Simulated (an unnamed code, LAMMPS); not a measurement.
# A ladder of settings on glassy 57SiO2-36ZnO-7P2O5 (mol %) (128 atoms), part 3 of 3

Aim: see how far forces, energy, pressure and gap of glassy 57SiO2-36ZnO-7P2O5 (mol %) (128 atoms) move when the settings change, and what each change costs. A setting counts as converged where the r.m.s. difference of forces stays under 1 % of the r.m.s. force.

unnamed code; Kohn-Sham DFT, PBE, PAW (set soft_2), plane waves.

The cell: 25 Si, 16 Zn, 6 P and 81 O. The quench rate of 25 K/ps is many orders above laboratory rates. The starting topology of bonds comes from the classical model. Sampling is at Γ alone, for a cell whose shortest periodic width is 12 Å.

So far, gap on the k-mesh (eV): step 10 (the reference in detail) 2.46. Also density (g/cm³): step 10 3.05.

### Step 11. Structure statistics

Bonds and neighbours are counted at the geometry of the runs.

Density 3.05 g/cm³, 13.74 Å³ an atom.

g(r), total and by pair (bins of 0.2 Å):

```tsv
r (Å)	total	O-O	O-Si	O-Zn	O-P	Si-Si	Si-Zn
1.40	0.20	0.00	0.16	0.00	2.65	0.00	0.00
1.60	3.64	0.00	11.81	0.00	12.20	0.00	0.00
1.80	0.53	0.00	1.26	1.40	0.00	0.00	0.00
2.00	0.87	0.00	0.00	5.48	0.00	0.00	0.00
2.20	0.18	0.00	0.00	1.13	0.00	0.00	0.00
2.40	0.43	0.92	0.00	0.38	0.00	0.00	0.00
2.60	1.64	3.98	0.00	0.24	0.00	0.00	0.24
2.80	0.60	1.30	0.05	0.14	0.00	0.00	0.22
3.00	0.68	0.89	0.00	0.36	0.00	2.20	1.71
3.20	1.00	0.77	0.33	0.42	0.29	5.15	3.38
3.40	0.96	0.97	0.75	1.08	0.75	0.40	1.98
3.60	0.95	0.69	1.39	1.20	1.00	0.00	0.54
3.80	1.06	0.83	1.72	1.09	1.60	0.00	0.23
4.00	1.13	0.68	1.98	1.15	1.89	0.55	0.54
4.20	1.25	0.69	1.95	1.61	2.05	0.88	0.80
4.40	1.05	0.73	1.11	1.70	0.90	1.84	1.44
4.60	1.05	0.97	0.95	1.25	1.02	1.38	1.17
4.80	1.01	1.35	0.69	0.78	0.87	1.27	0.91
5.00	1.10	1.52	0.59	0.80	1.04	1.34	0.77
5.20	0.98	1.32	0.63	0.64	0.75	1.06	0.71
5.40	0.93	1.13	0.72	0.74	0.83	1.00	1.02
5.60	0.91	0.97	0.89	0.86	0.64	0.79	1.01
5.80	0.99	0.91	1.00	0.98	0.73	1.13	1.46
```

Bonds by pair of elements; cutoffs follow the first minimum of g(r), held within bounds set by covalent radii, and pairs that aren't listed don't count as bonded:

```tsv
pair A-B	cutoff (Å)	bonds	mean length (Å)	spread (Å)	shortest (Å)	B about A	A about B
O-Si	2.12	100	1.62	0.058	1.5	1.24	4
O-Zn	2.5	63	2.03	0.141	1.81	0.778	3.94
O-P	1.98	24	1.52	0.028	1.48	0.296	4
```

How many atoms have how many bonded neighbours:

```tsv
element	mean	2	3	4	5
O	2.31	57	23	1	0
P	4	0	0	6	0
Si	4	0	0	25	0
Zn	3.94	0	3	11	2
```

Bond angles, per cent of each kind in bins of 5°:

```tsv
angle (°)	O-Si-O	O-Zn-O	Si-O-Zn	O-P-O	Si-O-Si
65–70	0.0	1.1	0.0	0.0	0.0
70–75	0.0	2.1	0.0	0.0	0.0
75–80	0.0	1.1	0.0	0.0	0.0
80–85	0.0	3.2	0.0	0.0	0.0
85–90	0.0	8.4	4.3	0.0	0.0
90–95	0.0	13.7	2.2	0.0	0.0
95–100	4.7	9.5	2.2	0.0	0.0
100–105	20.7	6.3	4.3	8.3	0.0
105–110	35.3	11.6	6.5	47.2	0.0
110–115	24.0	11.6	15.2	41.7	0.0
115–120	8.7	5.3	6.5	0.0	0.0
120–125	5.3	7.4	4.3	2.8	0.0
125–130	0.7	4.2	21.7	0.0	2.9
130–135	0.7	5.3	6.5	0.0	0.0
135–140	0.0	1.1	4.3	0.0	17.6
140–145	0.0	2.1	2.2	0.0	5.9
145–150	0.0	1.1	10.9	0.0	14.7
150–155	0.0	1.1	4.3	0.0	20.6
155–160	0.0	0.0	2.2	0.0	5.9
160–165	0.0	2.1	0.0	0.0	17.6
165–170	0.0	1.1	2.2	0.0	8.8
170–175	0.0	0.0	0.0	0.0	2.9
175–180	0.0	1.1	0.0	0.0	2.9
```

Bond angles (no mean is given where the spread exceeds 20°):

```tsv
angle	count	mean (°)	spread (°)
O-Si-O	150	109	6.1
O-Zn-O	95	-	-
Si-O-Zn	46	125	18.1
O-P-O	36	109	3.6
Si-O-Si	34	152	11.6
```

Oxygen atoms by the number of network formers (Si, P, Ge, B, Al, As, Ga) bound to them:

```tsv
network formers bound to O	O atoms	per cent
0	1	1.2
1	36	44.4
2	44	54.3
```

Network units: each former by its oxygen neighbours and how many of them bridge to another former:

```tsv
former	O neighbours	bridging O	atoms
Si	4	1	2
Si	4	2	1
Si	4	3	14
Si	4	4	8
P	4	0	1
P	4	1	1
P	4	2	3
P	4	3	1
```

Bond length by coordination (bonds to H left out):

```tsv
element	coordination	atoms	mean bond length (Å)
O	2	57	1.66
O	3	23	1.88
O	4	1	2.04
Zn	3	3	1.95
Zn	4	11	2.02
Zn	5	2	2.13
```

Rings of the network by King's shortest-path rule, up to 12 atoms, one path for each pair of neighbours; H, halogens, alkali and alkaline-earth atoms are left out, and the last column divides by all other atoms, bonded or not:

```tsv
ring size (atoms)	rings	per network atom
4	8	0.062
6	8	0.062
8	20	0.156
10	57	0.445
12	23	0.18
```

For some of the pairs, g(r) has its first main peak near 2.6 Å (O-O), 1.6 Å (O-Si), 2.0 Å (O-Zn), 1.5 Å (O-P), 3.1 Å (Si-Si) and 3.2 Å (Si-Zn). By these cutoffs 70 % of O atoms have 2, all P atoms have 4, all Si atoms have 4 and 69 % of Zn atoms have 4 bonded neighbours. The O-Si-O angle averages 109° with a spread of 6°. Counting bonds to Si and P alone, not to Zn, 54 % of the oxygens join two of these atoms and 44 % one; 1 % join none. The commonest Si unit has 4 oxygens, 3 of them shared with other formers (14 of 25 atoms). Rings of 10 atoms are the most common (49 % of those counted); sizes run from 4 to 12, where the search stops.

The surroundings of Zn27, which has 3 bonded neighbours where the commonest count for Zn is 4, nearest first, numbered as they follow in the input and with coordinates relative to it.

```tsv
atom	x	y	z	distance (Å)	bonds	Löwdin charge (e)	Fx	Fy	Fz (eV/Å)
Zn27	0.00	0.00	0.00	0.00	3	1.51	-0.17	-0.21	-0.39
O57	-1.34	1.18	0.52	1.86	3	-1.03	1.59	-0.90	-2.02
O96	0.11	-1.09	1.55	1.90	3	-1.00	1.83	1.58	-0.52
O98	-0.08	-0.51	-1.93	2.00	3	-0.99	-0.08	-0.20	0.84
O106	1.51	-2.62	-0.37	3.04	2	-0.98	-1.49	0.46	-1.56
Zn39	1.77	-0.41	2.46	3.06	4	1.52	0.07	0.32	-0.13
Zn33	0.46	-2.36	-1.93	3.08	4	1.52	0.56	-0.49	0.49
Si5	-0.99	-2.08	2.04	3.08	4	1.73	-2.88	-2.03	-0.80
Zn41	-2.81	1.10	-0.79	3.12	5	1.52	-0.77	-0.48	0.68
O93	1.94	1.44	2.19	3.26	2	-0.99	-0.86	-4.05	0.85
Si19	-0.76	0.23	-3.20	3.29	4	1.74	0.63	0.06	-4.57
Si21	-2.16	1.89	1.67	3.32	4	1.70	0.69	3.16	1.98
O122	-2.47	-1.49	1.65	3.32	2	-0.81	-1.41	0.45	0.44
O109	-1.36	1.60	-2.68	3.41	3	-0.82	-0.91	-1.21	1.33
```

The column of bonds counts only the pairs O-Si within 2.12 Å, O-Zn within 2.50 Å, O-P within 1.98 Å; other neighbours, such as metal atoms beside each other in a compound, aren't counted, and periodic images can show an atom twice.

### Step 12. Results

```yaml
free_energy_per_atom: -934.1816 eV/atom
pressure: 4.273 GPa
r_m_s_force_component: 1.331 eV/Å
spacing_of_highest_filled_and_lowest_empty_level: 2.459 eV
wall_time_of_the_6_dft_runs: 7.6 min
```

What this shows: No finished run tests a higher cutoff or a denser k-mesh on its own, so convergence there is open. Of the numerical variants, scf.occupations.method = "gaussian" and scf.occupations.width = 0.01 (1.0e-4 %) and cutoff 350 eV (0.77 %) stay within 1 % of the reference; cutoff 200 eV (43 %) lies over 1 %. Among the changes of functional, dispersion, potentials or spin set against this reference, functional r2SCAN (500 eV) moves the forces most, by 143 meV/Å r.m.s. (11 %).

Between filled and empty levels lie 2.46 eV (at Γ alone); a semilocal functional tends to put such gaps too low. In a disordered cell it changes from sample to sample, and tail or defect levels can set it. With the cutoffs above, 70 % of O atoms have 2, all P atoms have 4, all Si atoms have 4 and 69 % of Zn atoms have 4 bonded neighbours.

**Limits.** The force components of 1.3 eV/Å r.m.s. hold both thermal displacement and the mismatch between the potential that made the cell and DFT. The stress is far from hydrostatic: its diagonal is 3.7, 6.1, 3.1 GPa, compression counted positive. The pressure of 4.3 GPa is that of one thermal frame, in which the classical model's bond lengths enter as well as the volume, without the kinetic term.

Wall times in the study that this comes from, which may hold more runs than are used here (Zn16Si25P6O81, 128 atoms), on shared hosts:

| program | run | level | k-mesh | cutoff | hardware | runs | wall time |
| --- | --- | --- | --- | --- | --- | --- | --- |
| unnamed code | SCF and DOS | PBE | 1×1×1 | 420 eV | 4 threads of AMD EPYC 7R43 (Zen 3) | 2 | 63 to 76 s each |
| unnamed code | SCF and DOS | PBE | 1×1×1 | 350 eV | 4 threads of AMD EPYC 7R43 (Zen 3) | 1 | 50 s |
| unnamed code | SCF and DOS (altered settings) | PBE | 1×1×1 | 200 eV | 4 threads of AMD EPYC 7R43 (Zen 3) | 1 | 32 s |
| unnamed code | SCF and DOS | r2SCAN | 1×1×1 | 500 eV | 4 threads of AMD EPYC 7R43 (Zen 3) | 1 | 2.2 min |
| unnamed code | SCF and DOS | – | 1×1×1 | 420 eV | 4 threads of AMD EPYC 7R43 (Zen 3) | 1 | 99 s |

[Logs are printed without paths, hosts, clocks, repeated set-up lines and the standing remarks that a program may print on its own settings, such as how far it seeks lower states.]

[Hosts, paths, dates, database ids (printed as entryN), source tags and the programs' standing remarks are cut or masked in the printed files.]
